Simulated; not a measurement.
**The 1T-SnSSe monolayer under a gate**

How does the 1T-SnSSe monolayer take up charge from its gate?

Program: an electronic-structure code. Level of theory: plane-wave DFT, PBE-D3(BJ), built-in PAW. Results are calculated unless marked as measured.

## Step 1: The starting structure

The cell holds 3 atoms: 1 Se, 1 Sn and 1 S. Its edges and angles: a = 3.785 Å, b = 3.785 Å, c = 35.048 Å, α = 90.0°, β = 90.0°, γ = 120.0°. Vacuum lies along c.

## Step 2: Relaxation

The starting cell is a guess, so the in-plane lattice and the atoms are relaxed first, with the slab cut off from its images along the normal.

input.yaml

```yaml
crystal:
  lattice:
    - [3.785, 0.0, 0.0]
    - [-1.8925, 3.2779061533, 0.0]
    - [0.0, 0.0, 35.0478710193]
  atoms:
    - { symbol: Se, position: [0.6666666667, 0.3333333333, 0.4707846588] }
    - { symbol: Sn, position: [0.0, 0.0, 0.5036951836] }
    - { symbol: S, position: [0.3333333333, 0.6666666667, 0.5292153412] }
  periodic: [true, true, false]
kpoints:
  mp_grid: { grid: [12, 12, 1] }
hamiltonian:
  xc: pbe
  dispersion: d3bj
scf:
  occupations: { method: fermi_dirac, width: 0.05 }
  convergence: { dr2_threshold: 1.0e-09 }
relax:
  f_tol: 0.004
  max_steps: 90
  cell: {}
output:
  write_potential: true
  write_density: true
  volumetric_format: npy
```

Command:

```
> dft run input.yaml --threads 4 --pin off --max-ram 8192MiB --backend cpu --events-out ev --progress --plain --runs-dir out
```

Numbers of over 12 decimals in the logs are rounded to 6 here.

The program printed:

```text
Warning: relax.cell: scf.convergence.dr2_threshold = 1e-9 eV is looser than the 2.06681038817e-10 eV advised for a relaxation that steers and ends on the stress (1e-10 eV for each atom of the cell: 3, times the square of relax.cell.stress_2d_tol = 0.05 N/m over 12.0 Å (the atoms' height at the walk's start and 5 Å past either face), 4.150e-2 GPa, over a crystal's default 0.05). What an SCF threshold leaves in a stress goes as its square root, and in the free energy as the threshold itself, and one threshold admits the most on a small cell: [figures from the program's tests cut] Set scf.convergence.dr2_threshold to 2.06681038817e-10 eV or tighter. [rest of the remark cut]
Engine: dft, aarch64-unknown-linux-gnu
Pseudopotentials: kind: paw
Pseudopotential: Se, paw, valence charge 16, recommended cutoff 420 eV (normal), Se.paw
Pseudopotential: Sn, paw, valence charge 14, recommended cutoff 420 eV (normal), Sn.paw
Pseudopotential: S, paw, valence charge 6, recommended cutoff 420 eV (normal), S.paw
Functional definition: PBE
  parameter kappa = 0.804
  parameter beta = 0.066725
  exchange = pbe_x(kappa = kappa, mu = beta*pi^2/3)
  correlation = pbe_c(beta = beta)
Crystal: 3 atoms, lattice volume = 434.835 Å³
Basis set: ecut = 420 eV, 8565 PW (Γ), exchange–correlation on 54×54×480 points (8 copies of the dense FFT grid, shifted against one another)
Bands: 22, of which v1, the nominal top of the filled ones, is band 18 counted from 1 (17 counted from 0)
Symmetry: 6 space group operations
Space group: P3m1 (ITA 156), of the structure as read, at distance tolerance 7.6e-5 Å
k-points: 19 of 144 (time reversal used)
Non-local potential: Se, projectors of the file, l = 0: 2, l = 1: 2, l = 2: 3, l = 3: 1
Non-local potential: Sn, projectors of the file, l = 0: 2, l = 1: 2, l = 2: 2, l = 3: 2
Non-local potential: S, projectors of the file, l = 0: 2, l = 1: 2, l = 2: 2
PAW form: soft (Blöchl's): semilocal exchange-correlation on the pseudo side does not see the compensation charge
PAW one-centre angular grid: Se, 590 points (default); XC on 64 Gauss nodes
PAW one-centre angular grid: Sn, 590 points (default); XC on 64 Gauss nodes
PAW one-centre angular grid: S, 110 points (default); XC on 64 Gauss nodes
Initial density: superposition of atomic densities (neutral atoms: chi_scale 0, normalization atom), corrected by the library's trained network
Initial wavefunctions: pseudopotential atomic-orbital guess
Functional: x = pbe(κ = 0.804, μ = 0.219515), c = pbe(β = 0.066725)
SCF iter   1: F=—  HF=-12394.465400 eV  |F-HF|=—  |Δ(HF+E_count)|=         —  Δρ=1.80e-3  dr2=3.04e-2  ethr=1.77e-3  ⟨swp⟩=16.0  Hψ=3690  notcnv=0
preconditioner: auto → Resta (q_TF=auto, 1.801 Å⁻¹)  ε∞=1.4  [insulator: Δε(μ)=1.256 eV  Ē_g=10.665 eV  σ=0.050 eV  W_gap=1.00  n_scr=20 (ndim 8)  ℏωp=7.1 eV  f_vac=0.825  D(μ)=0.00/eV (n_scr^D=0)  ε∞_Penn≈1.4  vacuum switching on, ρ_ref=8.2e-3 e/Å³]
SCF iter   2: F=—  HF=-12394.457510 eV  |F-HF|=—  |Δ(HF+E_count)|=   7.89e-3  Δρ=6.89e-4  dr2=1.06e-2  ethr=8.44e-5  ⟨swp⟩=4.5  Hψ=1161  notcnv=0
SCF iter   3: F=—  HF=-12394.456702 eV  |F-HF|=—  |Δ(HF+E_count)|=   8.08e-4  Δρ=3.97e-4  dr2=4.27e-3  ethr=2.94e-5  ⟨swp⟩=3.7  Hψ=751  notcnv=0
SCF iter   4: F=—  HF=-12394.456333 eV  |F-HF|=—  |Δ(HF+E_count)|=   3.69e-4  Δρ=2.06e-4  dr2=5.28e-4  ethr=1.19e-5  ⟨swp⟩=2.3  Hψ=529  notcnv=0
SCF iter   5: F=—  HF=-12394.456472 eV  |F-HF|=—  |Δ(HF+E_count)|=   1.38e-4  Δρ=6.06e-5  dr2=3.19e-5  ethr=1.47e-6  ⟨swp⟩=3.6  Hψ=744  notcnv=0
SCF iter   6: F=—  HF=-12394.456515 eV  |F-HF|=—  |Δ(HF+E_count)|=   4.26e-5  Δρ=1.48e-5  dr2=8.25e-7  ethr=8.86e-8  ⟨swp⟩=3.5  Hψ=895  notcnv=0
SCF iter   7: F=—  HF=-12394.456540 eV  |F-HF|=—  |Δ(HF+E_count)|=   2.54e-5  Δρ=3.71e-6  dr2=9.37e-8  ethr=2.29e-9  ⟨swp⟩=3.6  Hψ=1018  notcnv=0
SCF iter   8: F=—  HF=-12394.456540 eV  |F-HF|=—  |Δ(HF+E_count)|=   2.40e-8  Δρ=1.19e-6  dr2=6.10e-9  ethr=2.60e-10  ⟨swp⟩=2.7  Hψ=852  notcnv=0
SCF iter   9: F=-12394.456540 eV  HF=-12394.456540 eV  |F-HF|=1.54e-9  |Δ(HF+E_count)|=   4.24e-9  Δρ=2.39e-7  dr2=2.01e-10  ethr=2.78e-12  ⟨swp⟩=14.1  Hψ=3561  notcnv=0
SCF 1 converged in 9 iterations: F = -12394.456540 eV  dr2 = 2.01e-10
  greatest PAW one-centre occupation: 1.000 electrons in one spin orbital (limit 2), on the Se atom at site 0 (counted from 0), in its partial waves of l = 2
relax step   1: F+E_penalty+E_count = -12394.45653991 eV  Δ(F+E_penalty+E_count) = +0.000e0 eV  max|allowed force component| = 5.180e0 eV/Å  Δτ_max = 0.0000 Å  P = +18.296 N/m  Ω = 434.835 Å³  fix = [c, alpha, beta]  reactions: c +0.000 N/m  (9 SCF iters, accepted)
Crystal: 3 atoms, lattice volume = 442.244 Å³
Basis set: ecut = 420 eV, 8613 PW (Γ), exchange–correlation on 54×54×480 points (8 copies of the dense FFT grid, shifted against one another)
Initial density: handed on by an earlier stage of this run
Initial wavefunctions: those handed on with the density
iter 1 solved again at ethr=3.17e-4 eV; its pass at ethr=3.10e-3 eV (dr2=1.14e-1 eV) is discarded
SCF iter   1: F=—  HF=-12396.182877 eV  |F-HF|=—  |Δ(HF+E_count)|=         —  Δρ=4.29e-3  dr2=1.12e-1  ethr=3.17e-4  ⟨swp⟩=2.2  Hψ=3566  notcnv=0
preconditioner: auto → Resta (q_TF=auto, 1.796 Å⁻¹)  ε∞=1.5  [insulator: Δε(μ)=1.499 eV  Ē_g=10.137 eV  σ=0.050 eV  W_gap=1.00  n_scr=20 (ndim 8)  ℏωp=7.1 eV  f_vac=0.818  D(μ)=0.00/eV (n_scr^D=0)  ε∞_Penn≈1.5  vacuum switching on, ρ_ref=7.5e-3 e/Å³]
SCF iter   2: F=—  HF=-12396.160598 eV  |F-HF|=—  |Δ(HF+E_count)|=   2.23e-2  Δρ=2.12e-3  dr2=3.03e-2  ethr=3.11e-4  ⟨swp⟩=4.3  Hψ=791  notcnv=0
SCF iter   3: F=—  HF=-12396.160082 eV  |F-HF|=—  |Δ(HF+E_count)|=   5.17e-4  Δρ=1.29e-3  dr2=2.94e-2  ethr=8.42e-5  ⟨swp⟩=4.1  Hψ=870  notcnv=0
SCF iter   4: F=—  HF=-12396.156389 eV  |F-HF|=—  |Δ(HF+E_count)|=   3.69e-3  Δρ=7.05e-4  dr2=1.66e-3  ethr=8.15e-5  ⟨swp⟩=3.2  Hψ=742  notcnv=0
SCF iter   5: F=—  HF=-12396.156428 eV  |F-HF|=—  |Δ(HF+E_count)|=   3.87e-5  Δρ=1.41e-4  dr2=6.04e-5  ethr=4.61e-6  ⟨swp⟩=3.3  Hψ=830  notcnv=0
SCF iter   6: F=—  HF=-12396.156411 eV  |F-HF|=—  |Δ(HF+E_count)|=   1.76e-5  Δρ=4.02e-5  dr2=4.37e-6  ethr=1.68e-7  ⟨swp⟩=2.8  Hψ=813  notcnv=0
SCF iter   7: F=—  HF=-12396.156414 eV  |F-HF|=—  |Δ(HF+E_count)|=   3.53e-6  Δρ=8.19e-6  dr2=1.26e-7  ethr=1.21e-8  ⟨swp⟩=3.1  Hψ=821  notcnv=0
SCF iter   8: F=—  HF=-12396.156436 eV  |F-HF|=—  |Δ(HF+E_count)|=   2.17e-5  Δρ=2.22e-6  dr2=1.38e-8  ethr=3.50e-10  ⟨swp⟩=3.0  Hψ=876  notcnv=0
SCF iter   9: F=—  HF=-12396.156436 eV  |F-HF|=—  |Δ(HF+E_count)|=   1.74e-8  Δρ=5.84e-7  dr2=1.28e-9  ethr=3.85e-11  ⟨swp⟩=3.1  Hψ=835  notcnv=0
[...]
SCF iter   5: F=—  HF=-12396.932616 eV  |F-HF|=—  |Δ(HF+E_count)|=   2.07e-4  Δρ=1.33e-4  dr2=9.18e-5  ethr=3.46e-6  ⟨swp⟩=3.6  Hψ=802  notcnv=0
SCF iter   6: F=—  HF=-12396.932577 eV  |F-HF|=—  |Δ(HF+E_count)|=   3.95e-5  Δρ=4.37e-5  dr2=6.52e-6  ethr=2.55e-7  ⟨swp⟩=3.1  Hψ=787  notcnv=0
SCF iter   7: F=—  HF=-12396.932580 eV  |F-HF|=—  |Δ(HF+E_count)|=   3.13e-6  Δρ=7.20e-6  dr2=2.41e-7  ethr=1.81e-8  ⟨swp⟩=3.4  Hψ=907  notcnv=0
SCF iter   8: F=—  HF=-12396.932604 eV  |F-HF|=—  |Δ(HF+E_count)|=   2.39e-5  Δρ=2.97e-6  dr2=3.49e-8  ethr=6.70e-10  ⟨swp⟩=3.0  Hψ=875  notcnv=0
SCF iter   9: F=—  HF=-12396.932604 eV  |F-HF|=—  |Δ(HF+E_count)|=   3.71e-8  Δρ=5.83e-7  dr2=1.74e-9  ethr=9.70e-11  ⟨swp⟩=4.0  Hψ=975  notcnv=0
SCF iter  10: F=-12396.932604 eV  HF=-12396.932604 eV  |F-HF|=3.49e-10  |Δ(HF+E_count)|=   1.21e-9  Δρ=1.71e-7  dr2=3.07e-10  ethr=2.78e-12  ⟨swp⟩=11.3  Hψ=2906  notcnv=0
SCF 3 converged in 10 iterations: F = -12396.932604 eV  dr2 = 3.07e-10
relax step   3: F+E_penalty+E_count = -12396.93260383 eV  Δ(F+E_penalty+E_count) = -7.762e-1 eV  max|allowed force component| = 1.357e0 eV/Å  Δτ_max = 0.1947 Å  P = +1.190 N/m  Ω = 441.005 Å³  energy of the carried Pulay correction = -4.609e-4 eV  fix = [c, alpha, beta]  reactions: c +0.000 N/m  (10 SCF iters, accepted)
[...]
relax step   4: F+E_penalty+E_count = -12397.06380742 eV  Δ(F+E_penalty+E_count) = -1.312e-1 eV  max|allowed force component| = 8.175e-1 eV/Å  Δτ_max = 0.2000 Å  P = -1.467 N/m  Ω = 433.549 Å³  energy of the carried Pulay correction = +9.682e-5 eV  fix = [c, alpha, beta]  reactions: c -0.000 N/m  (10 SCF iters, accepted)
[...]
relax step   5: F+E_penalty+E_count = -12397.10620382 eV  Δ(F+E_penalty+E_count) = -4.240e-2 eV  max|allowed force component| = 1.587e-1 eV/Å  Δτ_max = 0.0580 Å  P = -0.609 N/m  Ω = 431.604 Å³  energy of the carried Pulay correction = +2.439e-4 eV  fix = [c, alpha, beta]  reactions: c -0.000 N/m  (9 SCF iters, accepted)
[...]
relax step   6: F+E_penalty+E_count = -12397.10979550 eV  Δ(F+E_penalty+E_count) = -3.592e-3 eV  max|allowed force component| = 2.415e-2 eV/Å  Δτ_max = 0.0067 Å  P = -0.169 N/m  Ω = 427.930 Å³  energy of the carried Pulay correction = +5.236e-4 eV  fix = [c, alpha, beta]  reactions: c -0.000 N/m  (9 SCF iters, accepted)
[...]
relax step   7: F+E_penalty+E_count = -12397.11031009 eV  Δ(F+E_penalty+E_count) = -5.146e-4 eV  max|allowed force component| = 1.671e-2 eV/Å  Δτ_max = 0.0040 Å  P = -0.021 N/m  Ω = 426.170 Å³  energy of the carried Pulay correction = +6.583e-4 eV  fix = [c, alpha, beta]  reactions: c -0.000 N/m  (7 SCF iters, accepted)
[...]
relax step   8: F+E_penalty+E_count = -12397.11034474 eV  Δ(F+E_penalty+E_count) = -3.466e-5 eV  max|allowed force component| = 3.835e-4 eV/Å  Δτ_max = 0.0010 Å  P = -0.002 N/m  Ω = 425.920 Å³  energy of the carried Pulay correction = +6.775e-4 eV  fix = [c, alpha, beta]  reactions: c -0.000 N/m  (6 SCF iters, accepted)
Initial wavefunctions: pseudopotential atomic-orbital guess (no wavefunctions were taken with the density)
iter 1 solved again at ethr=4.48e-7 eV; its pass at ethr=3.10e-3 eV (dr2=1.61e-4 eV) is discarded
SCF iter   1: F=—  HF=-12397.110006 eV  |F-HF|=—  |Δ(HF+E_count)|=         —  Δρ=8.26e-6  dr2=4.66e-8  ethr=4.48e-7  ⟨swp⟩=5.5  Hψ=4982  notcnv=0
eigensolver tolerance schedule: the retry pair's looser diagonalisation over-reported the residual by 3457.32 of it (diagonalisation noise at 1.00 of the residual, at the tolerance the schedule requests for it); recorded, not acted on — ethr = c·dr2/N_el stays at c = 1.0e-1
preconditioner: auto → Resta (q_TF=auto, 1.807 Å⁻¹)  ε∞=1.6  [insulator: Δε(μ)=0.932 eV  Ē_g=9.495 eV  σ=0.050 eV  W_gap=1.00  n_scr=20 (ndim 8)  ℏωp=7.2 eV  f_vac=0.802  D(μ)=0.00/eV (n_scr^D=0)  ε∞_Penn≈1.6  vacuum switching on, ρ_ref=6.5e-3 e/Å³]
SCF iter   2: F=—  HF=-12397.110001 eV  |F-HF|=—  |Δ(HF+E_count)|=   5.13e-6  Δρ=4.18e-6  dr2=1.53e-8  ethr=1.29e-10  ⟨swp⟩=4.9  Hψ=1361  notcnv=0
SCF iter   3: F=—  HF=-12397.110001 eV  |F-HF|=—  |Δ(HF+E_count)|=   4.13e-8  Δρ=1.56e-6  dr2=5.00e-8  ethr=4.26e-11  ⟨swp⟩=3.1  Hψ=796  notcnv=0
SCF iter   4: F=—  HF=-12397.110001 eV  |F-HF|=—  |Δ(HF+E_count)|=   3.41e-9  Δρ=9.07e-7  dr2=1.41e-8  ethr=4.26e-11  ⟨swp⟩=2.7  Hψ=594  notcnv=0
SCF iter   5: F=-12397.110001 eV  HF=-12397.110001 eV  |F-HF|=7.35e-10  |Δ(HF+E_count)|=  7.62e-10  Δρ=4.38e-7  dr2=2.51e-10  ethr=2.78e-12  ⟨swp⟩=14.6  Hψ=3710  notcnv=0
SCF 9 converged in 5 iterations: F = -12397.110001 eV  dr2 = 2.51e-10
relax step   9: F+E_penalty+E_count = -12397.11000135 eV  Δ(F+E_penalty+E_count) = +3.434e-4 eV  max|allowed force component| = 4.076e-4 eV/Å  Δτ_max = 0.0000 Å  P = -0.023 N/m  Ω = 425.920 Å³  fix = [c, alpha, beta]  reactions: c -0.000 N/m  stress off target by 2.34e-2 N/m on what of the cell is left free  SCF on the basis re-selected at this cell (its energy is not comparable with the rows above)  (5 SCF iters)
basis re-selected at this cell: Δ(F+E_penalty+E_count) = +3.434e-4 eV, ΔP = -0.021 N/m vs the last step (what re-selecting the basis moved, of the pressure what is left beyond the Pulay correction that the steps carried, after the strain that the cell walked since its last selection, with what the two solves' SCF thresholds leave and, on support functions, any second-order correction that the steps lacked; it is no m [...]
SCF converged after 5 iterations
Free energy (F): -12397.110001 eV
Harris-Foulkes:  -12397.110001 eV  (|F-HF|=7.35e-10)
Internal energy: -12397.109994 eV  (E = F + TS)
E sigma→0 (E₀):  -12397.109998 eV
Entropy (-TS):   -0.000007 eV (-0.002 meV/atom)
Fermi energy:    -5.661975 eV
--- Per-component energies (eV) ---
  E_band       = -979.636201
  E_kinetic    = 411.825544
  E_local      = -74271.634676  (includes V_loc(G=0)·N_el)
  E_nonlocal   = -597.863888
  E_hartree    = 36953.589786
  E_xc         = -581.771308
  E_vxc        = -279.336840  (∫ρ·V_xc dr)
  E_paw        = -6653.420012  (= ΣΔE_a)
  E_vpaw       = -149.806189  (= ΣTr[D̂ρ^β])
  E_aug_tail   = -0.000597  (compensation charges beyond the density's cutoff)
  E_ewald      = 32342.891390
  E_disp       = -0.726233  (pairwise vdW)
  E_smearing   = -0.000007  (= −TS)
  E_closure    = 0.000000  (closes the sum)
  Σ components = -12397.110001   (vs F -12397.110001, Δ=0.00e0)
--- Forces (eV/Å), atoms counted from 1 ---
  atom   1  Se     0.00000000     0.00000000    -0.00031038
  atom   2  Sn     0.00000000     0.00000000     0.00040789
  atom   3  S     -0.00000000    -0.00000000    -0.00009661
  max |Σ_I F_I| component: 8.95e-7 eV/Å
--- 2D stress c σ (N/m, compression-positive) ---
       -0.023414       0.000000       0.000000
        0.000000      -0.023414       0.000000
        0.000000       0.000000      -0.000000
  P = ½ c Tr σ = -0.0234 N/m
--- Band table (eV; the first three rows and the last of 19) ---
  k-point 0: bands = [... 14 lower, -7.0830, -7.0830, -6.1492, -6.1492, -4.4180, -2.8284, -1.3191, -1.3191]
  k-point 1: bands = [... 14 lower, -7.3386, -7.2347, -6.6019, -6.1625, -4.0815, -2.3994, -1.4843, -1.1534]
  k-point 2: bands = [... 14 lower, -7.5856, -7.4540, -7.2103, -6.2301, -3.8155, -2.0886, -1.0509, -0.7649]
  k-point 18: bands = [... 14 lower, -9.8253, -9.5502, -7.1941, -7.0446, -4.1649, -0.7555, -0.6485, 0.6047]
  the weakly bound empty levels are not read free of the cell's end (no_gap_told)
--- Relaxed structure (8 steps of the walk, 8 accepted, 1 SCFs on fresh bases) ---
  F+E_penalty+E_count = -12397.11000135 eV   max|allowed force component| = 4.076e-4 eV/Å   (the final SCF, on the basis selected at the relaxed cell)
  cell:  # Å, volume = 425.9198 Å³
    - [3.746000, -2.8865860737205172e-18, 0]
    - [-1.873000, 3.244131, 0]
    - [0, 0, 35.0478710193]
  atoms:
    - { symbol: Se, position: [0.666667, 0.333333, 0.456495] }
    - { symbol: Sn, position: [6.619512236416364e-19, 0, 0.502729] }
    - { symbol: S, position: [0.333333, 0.666667, 0.544471] }
```

The job ended after 48 s (4 threads of Arm Neoverse V1, shared host; peak memory 0.77 GiB; 3.1 min of CPU time).

Relaxation path:

```
step  energy less that of the first step (eV)  largest force component (eV/Å)  volume (Å³)
   1                                   0.0000                          5.1798       434.83
   2                                  -1.6999                          3.3378       442.24
   3                                  -2.4761                          1.3570       441.00
   4                                  -2.6073                          0.8175       433.55
   5                                  -2.6497                          0.1587       431.60
   6                                  -2.6533                          0.0241       427.93
   7                                  -2.6538                          0.0167       426.17
   8                                  -2.6538                          0.0004       425.92
  9*                                  -2.6535                          0.0004       425.92
```

Relaxation steps marked * repeat the geometry before them on a plane-wave basis chosen anew for their cell, so energy and pressure can jump there.

The run keeps the 6 symmetry operations that it works with, so distortions that break them were not tested.

```
cell as run  before  after  change
      a (Å)   3.785  3.746  -1.0 %
      b (Å)   3.785  3.746  -1.0 %
```

The atoms that moved most (Å, along periodic axes as changes of fractional coordinates times the final cell, across vacuum about the mean position):

```
atom     dx     dy      dz  length
  S3  0.000  0.000   0.535   0.535
 Se1  0.000  0.000  -0.501   0.501
 Sn2  0.000  0.000  -0.034   0.034
```

The relaxed structure:

```cif
data_structure
_symmetry_space_group_name_H-M 'P 1'
_symmetry_Int_Tables_number 1
_cell_length_a 3.7460
_cell_length_b 3.7460
_cell_length_c 35.0479
_cell_angle_alpha 90.000
_cell_angle_beta 90.000
_cell_angle_gamma 120.000
_cell_volume 425.92
loop_
_atom_site_label
_atom_site_type_symbol
_atom_site_fract_x
_atom_site_fract_y
_atom_site_fract_z
_atom_site_occupancy
Se1 Se 0.66667 0.33333 0.45650 1
Sn2 Sn 0.00000 0.00000 0.50273 1
S3 S 0.33333 0.66667 0.54447 1
```

The lattice constant a goes from 3.785 to 3.746 Å.

(Part 1 of 4 ends here.)

[Logs are printed without paths, hosts, clocks, repeated set-up lines and the standing remarks that a program may print on its own settings, such as how far it seeks lower states.]

[Hosts, paths, dates, database ids (printed as entryN), source tags and the programs' standing remarks are cut or masked in the printed files.]

[Maps of the electrostatic potential energy from the program leave out the sawtooth potential of an applied field or a dipole correction, so their vacuum need not be flat; planar profiles and work functions include it.]
